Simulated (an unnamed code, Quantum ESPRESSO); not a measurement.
# STM maps of 1T-PdS2, 1 layer, part 2 of 4

Wanted: constant-height and constant-current maps of 1T-PdS2, 1 layer.

Quantum ESPRESSO 7.5; plane-wave DFT, PBE, GBRV ultrasoft pseudopotentials; geometry and cross-check by the unnamed code with PAW datasets.

So far. Step 2 (Relaxation with the unnamed code): The relaxation lowers the energy by 88 meV an atom.

## 3. Ground state

Both faces are alike, so no dipole correction is needed.

Level of this step: plane-wave DFT, PBE, GBRV ultrasoft pseudopotentials (Quantum ESPRESSO 7.5).

The input, scf.in:

```
&control
  prefix = 'scf'
  outdir = './out'
  pseudo_dir = './pseudo'
  calculation = 'scf'
  tprnfor = .true.
/
&system
  ibrav = 0
  nat = 3
  ntyp = 2
  ecutwfc = 40
  ecutrho = 200
  occupations = 'smearing'
  smearing = 'gaussian'
  degauss = 0.01
/
&electrons
  conv_thr = 1e-07
  mixing_beta = 0.4
  electron_maxstep = 120
  mixing_mode = 'local-TF'
/
ATOMIC_SPECIES
  S   32.0600  s_pbe_v1.4.uspp.F.UPF
  Pd  106.4200  pd_pbe_v1.4.uspp.F.UPF
CELL_PARAMETERS angstrom
  3.54999999997993 0.00000000000000 0.00000000000000
  -1.77499999998997 3.07439018341738 0.00000000000000
  0.00000000000000 0.00000000000000 18.17826322250000
ATOMIC_POSITIONS crystal
  S   0.666666666667 0.333333333333 0.431670427497
  Pd  -0.000000000000 0.000000000000 0.500000000000
  S   0.333333333333 0.666666666667 0.568329572503
K_POINTS automatic
  12 12 1 0 0 0
```

Command:

```sh
> OMP_NUM_THREADS=1 mpirun -n 2 pw.x -nk 2 -in scf.in > scf.out
```

Output:

```text
Program PWSCF v.7.5 starts
[citation notice left out]

     Parallel version (MPI & OpenMP), running on       2 processor cores
     Number of MPI processes:                 2
     Threads/MPI process:                     1

     MPI processes distributed on     1 nodes
[...]
Current dimensions of program PWSCF are:
     Max number of different atomic species (ntypx) = 10
     Max number of k-points (npk) =  40000
     Max angular momentum in pseudopotentials (lmaxx) =  4
     Message from routine setup:
     using ibrav=0 with symmetry is DISCOURAGED, use correct ibrav instead

     K-points division:     npool     =       2
     Subspace diagonalization in iterative solution of the eigenvalue problem:
     a serial algorithm will be used

     G-vector sticks info
     --------------------
     sticks:   dense  smooth     PW     G-vecs:    dense   smooth      PW
     Sum         613     499    151                63695    45937    7593

     Using Slab Decomposition

     bravais-lattice index     =            0
     lattice parameter (alat)  =       6.7085  a.u.
     unit-cell volume          =    1338.8636 (a.u.)^3
     number of atoms/cell      =            3
     number of atomic types    =            2
     number of electrons       =        28.00
     number of Kohn-Sham states=           18
     kinetic-energy cutoff     =      40.0000  Ry
     charge density cutoff     =     200.0000  Ry
     scf convergence threshold =      1.0E-07
     mixing beta               =       0.4000
     number of iterations used =            8  local-TF  mixing
     Exchange-correlation=  SLA  PW   PBX  PBC
                           (   1   4   3   4   0   0   0)

     celldm(1)=   6.708528  celldm(2)=   0.000000  celldm(3)=   0.000000
     celldm(4)=   0.000000  celldm(5)=   0.000000  celldm(6)=   0.000000

     crystal axes: (cart. coord. in units of alat)
               a(1) = (   1.000000   0.000000   0.000000 )
               a(2) = (  -0.500000   0.866025   0.000000 )
               a(3) = (   0.000000   0.000000   5.120638 )

     reciprocal axes: (cart. coord. in units 2 pi/alat)
               b(1) = (  1.000000  0.577350 -0.000000 )
               b(2) = (  0.000000  1.154701  0.000000 )
               b(3) = (  0.000000 -0.000000  0.195288 )

     PseudoPot. # 1 for S  read from file:
     ./pseudo/s_pbe_v1.4.uspp.F.UPF
     Pseudo is Ultrasoft + core correction, Zval =  6.0
     Generated by new atomic code, or converted to UPF format
     Using radial grid of  907 points,  6 beta functions with:
                l(1) =   0
                l(2) =   0
                l(3) =   1
                l(4) =   1
                l(5) =   2
                l(6) =   2
     Q(r) pseudized with  8 coefficients,  rinner =    1.300   1.300   1.300
                                                       1.300   1.300

     PseudoPot. # 2 for Pd read from file:
     ./pseudo/pd_pbe_v1.4.uspp.F.UPF
     Pseudo is Ultrasoft + core correction, Zval = 16.0
     Generated by new atomic code, or converted to UPF format
     Using radial grid of  887 points,  6 beta functions with:
                l(1) =   0
                l(2) =   0
                l(3) =   1
                l(4) =   1
                l(5) =   2
                l(6) =   2
     Q(r) pseudized with  8 coefficients,  rinner =    1.130   1.130   1.130
                                                       1.130   1.130

     atomic species   valence    mass     pseudopotential
     S                 6.00    32.06000     S ( 1.00)
     Pd               16.00   106.42000     Pd( 1.00)

     12 Sym. Ops., with inversion, found

   Cartesian axes

     site n.     atom                  positions (alat units)
         1        S      tau(   1) = (   0.5000000   0.2886751   2.2104278  )
         2        Pd     tau(   2) = (   0.0000000   0.0000000   2.5603188  )
         3        S      tau(   3) = (  -0.0000000   0.5773503   2.9102097  )

     number of k points=    19  Gaussian smearing, width (Ry)=  0.0100
                       cart. coord. in units 2pi/alat
        k(    1) = (   0.0000000   0.0000000   0.0000000), wk =   0.0138889
        k(    2) = (   0.0000000   0.0962250   0.0000000), wk =   0.0833333
        k(    3) = (   0.0000000   0.1924501   0.0000000), wk =   0.0833333
        k(    4) = (   0.0000000   0.2886751   0.0000000), wk =   0.0833333
        k(    5) = (   0.0000000   0.3849002   0.0000000), wk =   0.0833333
        k(    6) = (   0.0000000   0.4811252   0.0000000), wk =   0.0833333
        k(    7) = (   0.0000000  -0.5773503   0.0000000), wk =   0.0416667
        k(    8) = (   0.0833333   0.1443376   0.0000000), wk =   0.0833333
        k(    9) = (   0.0833333   0.2405626   0.0000000), wk =   0.1666667
        k(   10) = (   0.0833333   0.3367877   0.0000000), wk =   0.1666667
[...]
k(   19) = (   0.3333333   0.5773503   0.0000000), wk =   0.0277778

     Dense  grid:    63695 G-vectors     FFT dimensions: (  32,  32, 160)

     Smooth grid:    45937 G-vectors     FFT dimensions: (  27,  27, 144)

     Initial potential from superposition of free atoms

     starting charge      27.4999, renormalised to      28.0000

     negative rho (up, down):  8.033E-02 0.000E+00
     Starting wfcs are   20 randomized atomic wfcs

     Self-consistent Calculation

     iteration #  1     ecut=    40.00 Ry     beta= 0.40
     Davidson diagonalization with overlap
     ethr =  1.00E-02,  avg # of iterations =  5.9

     negative rho (up, down):  7.742E-02 0.000E+00

     total energy              =    -246.84226843 Ry
     estimated scf accuracy    <       3.60209047 Ry

     iteration #  2     ecut=    40.00 Ry     beta= 0.40
[...]
negative rho (up, down):  8.543E-02 0.000E+00

[...]
total energy              =    -246.79672004 Ry
     estimated scf accuracy    <       0.67257643 Ry

     iteration #  3     ecut=    40.00 Ry     beta= 0.40
[...]
negative rho (up, down):  9.357E-02 0.000E+00

[...]
total energy              =    -246.92110306 Ry
     estimated scf accuracy    <       0.03943357 Ry

     iteration #  4     ecut=    40.00 Ry     beta= 0.40
[...]
negative rho (up, down):  9.983E-02 0.000E+00

[...]
total energy              =    -246.93294556 Ry
     estimated scf accuracy    <       0.02886851 Ry

     iteration #  5     ecut=    40.00 Ry     beta= 0.40
[...]
negative rho (up, down):  9.894E-02 0.000E+00

[...]
total energy              =    -246.93230351 Ry
     estimated scf accuracy    <       0.00592939 Ry

     iteration #  6     ecut=    40.00 Ry     beta= 0.40
[...]
negative rho (up, down):  9.390E-02 0.000E+00

[...]
total energy              =    -246.93310950 Ry
     estimated scf accuracy    <       0.00068379 Ry

     iteration #  7     ecut=    40.00 Ry     beta= 0.40
[...]
negative rho (up, down):  9.142E-02 0.000E+00

[...]
total energy              =    -246.93318138 Ry
     estimated scf accuracy    <       0.00049291 Ry

     iteration #  8     ecut=    40.00 Ry     beta= 0.40
[...]
negative rho (up, down):  8.748E-02 0.000E+00

[...]
total energy              =    -246.93291544 Ry
     estimated scf accuracy    <       0.00044406 Ry

     iteration #  9     ecut=    40.00 Ry     beta= 0.40
[...]
negative rho (up, down):  8.607E-02 0.000E+00

[...]
total energy              =    -246.93297519 Ry
     estimated scf accuracy    <       0.00002123 Ry

     iteration # 10     ecut=    40.00 Ry     beta= 0.40
[...]
negative rho (up, down):  8.430E-02 0.000E+00

[...]
total energy              =    -246.93295087 Ry
     estimated scf accuracy    <       0.00002238 Ry

     iteration # 11     ecut=    40.00 Ry     beta= 0.40
[...]
negative rho (up, down):  8.430E-02 0.000E+00

[...]
total energy              =    -246.93295097 Ry
     estimated scf accuracy    <       0.00000386 Ry

     iteration # 12     ecut=    40.00 Ry     beta= 0.40
[...]
negative rho (up, down):  8.428E-02 0.000E+00

[...]
total energy              =    -246.93295074 Ry
     estimated scf accuracy    <       0.00000124 Ry

     iteration # 13     ecut=    40.00 Ry     beta= 0.40
[...]
negative rho (up, down):  8.427E-02 0.000E+00

[...]
End of self-consistent calculation

          k = 0.0000 0.0000 0.0000 (  5733 PWs)   bands (ev):

   -52.9303 -52.9303 -52.8454 -15.6223 -13.8068  -7.2583  -7.2583  -7.0127
    -5.0893  -5.0893  -3.0689  -2.6779  -2.1540  -2.1540   0.3982   0.3982
     3.4230   3.7853

          k = 0.0000 0.0962 0.0000 (  5719 PWs)   bands (ev):

   -52.9315 -52.9306 -52.8453 -15.5474 -13.8126  -7.2616  -7.2134  -6.9389
    -5.1751  -5.1335  -3.2478  -2.5586  -2.2358  -2.1626   0.0406   0.3124
     3.5767   3.9044

          k = 0.0000 0.1925 0.0000 (  5728 PWs)   bands (ev):

   -52.9348 -52.9314 -52.8448 -15.3328 -13.8305  -7.2493  -7.0939  -6.7274
    -5.4609  -5.2230  -3.6574  -2.4409  -2.2928  -2.2558  -0.6516   0.1532
     3.9576   4.2029

          k = 0.0000 0.2887 0.0000 (  5714 PWs)   bands (ev):

   -52.9393 -52.9326 -52.8442 -15.0102 -13.8598  -7.1936  -6.9480  -6.4406
    -5.9214  -5.2561  -3.9863  -2.8090  -2.5413  -2.3458  -0.9132   0.0790
     4.3519   4.6416

          k = 0.0000 0.3849 0.0000 (  5714 PWs)   bands (ev):

   -52.9438 -52.9337 -52.8436 -14.6400 -13.8983  -7.2374  -6.8427  -6.4524
    -5.9194  -5.1310  -4.1012  -3.5230  -3.0066  -2.6971  -0.5813   0.1104
     4.2182   5.3177

          k = 0.0000 0.4811 0.0000 (  5726 PWs)   bands (ev):

   -52.9470 -52.9345 -52.8432 -14.3148 -13.9460  -7.5749  -6.8028  -6.2550
    -5.6817  -4.8353  -4.2393  -4.0127  -3.5311  -3.1129  -0.2183   0.1697
     4.0892   5.1508

[...]
the Fermi energy is    -1.5496 ev

!    total energy              =    -246.93295094 Ry
     estimated scf accuracy    <          9.1E-09 Ry
     smearing contrib. (-TS)   =      -0.00000000 Ry
     internal energy E=F+TS    =    -246.93295094 Ry

     The total energy is F=E-TS. E is the sum of the following terms:
     one-electron contribution =   -1051.73024588 Ry
     hartree contribution      =     529.62476172 Ry
     xc contribution           =     -48.06962424 Ry
     ewald contribution        =     323.24215746 Ry

     convergence has been achieved in  13 iterations

     negative rho (up, down):  8.427E-02 0.000E+00

     Forces acting on atoms (cartesian axes, Ry/au):

     atom    1 type  1   force =     0.00000000    0.00000000   -0.00238913
     atom    2 type  2   force =     0.00000000    0.00000000    0.00000000
     atom    3 type  1   force =     0.00000000   -0.00000000    0.00238913

     Total force =     0.003379     Total SCF correction =     0.000031

[...]
=------------------------------------------------------------------------------=
   JOB DONE.
=------------------------------------------------------------------------------=
```

Hardware: 2 MPI ranks of Arm Neoverse V2, shared host.

This step gave:

* free energy: -3359.6940 eV
* Fermi energy: -1.550 eV

## 4. Electrostatic potential

The electrostatic potential (plot_num = 11) is written and averaged over planes.

The input, pot.in:

```
&inputpp
  prefix = 'scf'
  outdir = './out'
  filplot = 'pot.dat'
  plot_num = 11
/
```

Command:

```sh
> OMP_NUM_THREADS=1 mpirun -n 2 pp.x -in pot.in > pot.out
```

Output:

```text
[banner, memory and clock lines left out]
Program POST-PROC v.7.5 starts

          URL

     ./out/scf.save/

     IMPORTANT: XC functional enforced from input :
     Exchange-correlation= PBE
                           (   1   4   3   4   0   0   0)
     Any further DFT definition will be discarded
     Please, verify this is what you really want

     negative rho (up, down):  8.427E-02 0.000E+00

     Calling punch_plot, plot_num =  11
     Writing data to file  pot.dat
     Message from routine chdens:
     namelist plot not found or invalid, exiting
```

This step gave:

```
slope of the potential above                                          : 3.47e-5 eV/Å
upper vacuum line continued to the top atoms, over the Fermi level    : 5.736 eV
slope of the potential below                                          : -2.58e-5 eV/Å
lower vacuum line continued to the bottom atoms, over the Fermi level : 5.736 eV
vacuum level at the upper face over a Fermi level inside the gap      : 5.736 eV
vacuum level at the lower face over a Fermi level inside the gap      : 5.736 eV
```

Electrostatic potential energy of an electron; zero at the Fermi level, which the smearing puts inside the gap. Potential energy, planar mean against z:

z (Å), potential energy, planar mean (eV) and a bar from the least value:
```
      0.0        5.7 ##############################
      0.5        5.7 ##############################
      1.0        5.7 ##############################
      1.5        5.7 ##############################
      2.0        5.7 ##############################
      2.5        5.7 ##############################
      3.0        5.7 ##############################
      3.5        5.7 ##############################
      4.0        5.7 ##############################
      4.5        5.7 ##############################
      5.0        5.7 ##############################
      5.5        5.7 ##############################
      6.0        5.6 ##############################
      6.5        5.1 #############################
      7.0        2.7 ########################
      7.5       -5.9 ########
      8.0      -10.2 
      8.5       -6.7 #######
      9.0       -7.0 ######
      9.5       -6.5 #######
     10.0       -9.1 ##
     10.5       -8.9 ##
     11.0        0.6 ####################
     11.5        4.6 ############################
     12.0        5.5 ##############################
     12.5        5.7 ##############################
     13.0        5.7 ##############################
     13.5        5.7 ##############################
     14.0        5.7 ##############################
     14.5        5.7 ##############################
     15.0        5.7 ##############################
     15.5        5.7 ##############################
     16.0        5.7 ##############################
     16.5        5.7 ##############################
     17.0        5.7 ##############################
     17.5        5.7 ##############################
     18.0        5.7 ##############################
```

The vacuum is flat to 0.1 meV/Å, so its level is well defined. Inside the slab the curve depends on the local part of the pseudopotentials; only the vacuum level has a meaning of its own.

## 5. Denser mesh at fixed density

An energy window needs more k-points and empty bands than the ground state, and tightly converged tails in the vacuum.

nscf.in, as its differences from the input of step 3:

```diff
@@ -1,7 +1,6 @@
 &control
-  prefix = 'scf'
+  prefix = 'nscf'
   outdir = './out'
   pseudo_dir = './pseudo'
-  calculation = 'scf'
-  tprnfor = .true.
+  calculation = 'nscf'
 /
@@ -16,5 +15,6 @@
   degauss = 0.01
+  nbnd = 21
 /
 &electrons
-  conv_thr = 1e-07
+  conv_thr = 1e-09
   mixing_beta = 0.4
@@ -22,2 +22,3 @@
   mixing_mode = 'local-TF'
+  diago_full_acc = .true.
 /
@@ -35,2 +36,2 @@
 K_POINTS automatic
-  12 12 1 0 0 0
+  24 24 1 0 0 0
```

Command:

```sh
> cp -r out/scf.save out/nscf.save
> cp out/scf.xml out/nscf.xml
> OMP_NUM_THREADS=1 mpirun -n 2 pw.x -nk 1 -in nscf.in > nscf.out
```

Output:

```text
[banner, memory and clock lines left out]
Program PWSCF v.7.5 starts
[citation notice left out]

[...]
Message from routine setup:
[...]
bravais-lattice index     =            0
     lattice parameter (alat)  =       6.7085  a.u.
     unit-cell volume          =    1338.8636 (a.u.)^3
     number of atoms/cell      =            3
     number of atomic types    =            2
     number of electrons       =        28.00
     number of Kohn-Sham states=           21
     kinetic-energy cutoff     =      40.0000  Ry
     charge density cutoff     =     200.0000  Ry
     Exchange-correlation=  SLA  PW   PBX  PBC
                           (   1   4   3   4   0   0   0)

[...]
PseudoPot. # 1 for S  read from file:
     ./pseudo/s_pbe_v1.4.uspp.F.UPF
     Pseudo is Ultrasoft + core correction, Zval =  6.0
     Generated by new atomic code, or converted to UPF format
     Using radial grid of  907 points,  6 beta functions with:
                l(1) =   0
                l(2) =   0
                l(3) =   1
                l(4) =   1
                l(5) =   2
                l(6) =   2
     Q(r) pseudized with  8 coefficients,  rinner =    1.300   1.300   1.300
                                                       1.300   1.300

     PseudoPot. # 2 for Pd read from file:
     ./pseudo/pd_pbe_v1.4.uspp.F.UPF
     Pseudo is Ultrasoft + core correction, Zval = 16.0
     Generated by new atomic code, or converted to UPF format
     Using radial grid of  887 points,  6 beta functions with:
                l(1) =   0
                l(2) =   0
                l(3) =   1
                l(4) =   1
                l(5) =   2
                l(6) =   2
     Q(r) pseudized with  8 coefficients,  rinner =    1.130   1.130   1.130
                                                       1.130   1.130

     atomic species   valence    mass     pseudopotential
     S                 6.00    32.06000     S ( 1.00)
     Pd               16.00   106.42000     Pd( 1.00)

     12 Sym. Ops., with inversion, found

[...]
number of k points=    61  Gaussian smearing, width (Ry)=  0.0100
[...]
Dense  grid:    63695 G-vectors     FFT dimensions: (  32,  32, 160)

     Smooth grid:    45937 G-vectors     FFT dimensions: (  27,  27, 144)

     The potential is recalculated from file :
     ./out/nscf.save/charge-density

     negative rho (up, down):  8.427E-02 0.000E+00
     Starting wfcs are   20 randomized atomic wfcs +    1 random wfcs

     Band Structure Calculation
     Davidson diagonalization with overlap

     ethr =  3.57E-12,  avg # of iterations = 75.0

     End of band structure calculation

          k = 0.0000 0.0000 0.0000 (  5733 PWs)   bands (ev):

   -52.9299 -52.9299 -52.8453 -15.6228 -13.8073  -7.2584  -7.2584  -7.0130
    -5.0893  -5.0893  -3.0691  -2.6784  -2.1546  -2.1546   0.3979   0.3979
     3.4223   3.7847   4.3221   4.3518   5.7837

          k = 0.0000 0.0481 0.0000 (  5745 PWs)   bands (ev):

   -52.9303 -52.9300 -52.8452 -15.6039 -13.8088  -7.2597  -7.2470  -6.9944
    -5.1102  -5.1011  -3.1153  -2.6468  -2.1776  -2.1554   0.3000   0.3746
     3.4625   3.8170   4.3904   4.4216   5.8366

[...]
the Fermi energy is    -1.5225 ev
     (compare with:    -1.5496 eV, computed in scf)

[...]
```

This step gave:

```
Fermi energy : -1.522 eV
```

[end of part 2 of 4]

[Logs are printed without paths, hosts, clocks, repeated set-up lines and the standing remarks that a program may print on its own settings, such as how far it seeks lower states.]

[Hosts, paths, dates, database ids (printed as entryN), source tags and the programs' standing remarks are cut or masked in the printed files.]

[Maps of the electrostatic potential energy from the unnamed code leave out the sawtooth potential of an applied field or a dipole correction, so their vacuum need not be flat; planar profiles and work functions include it.]
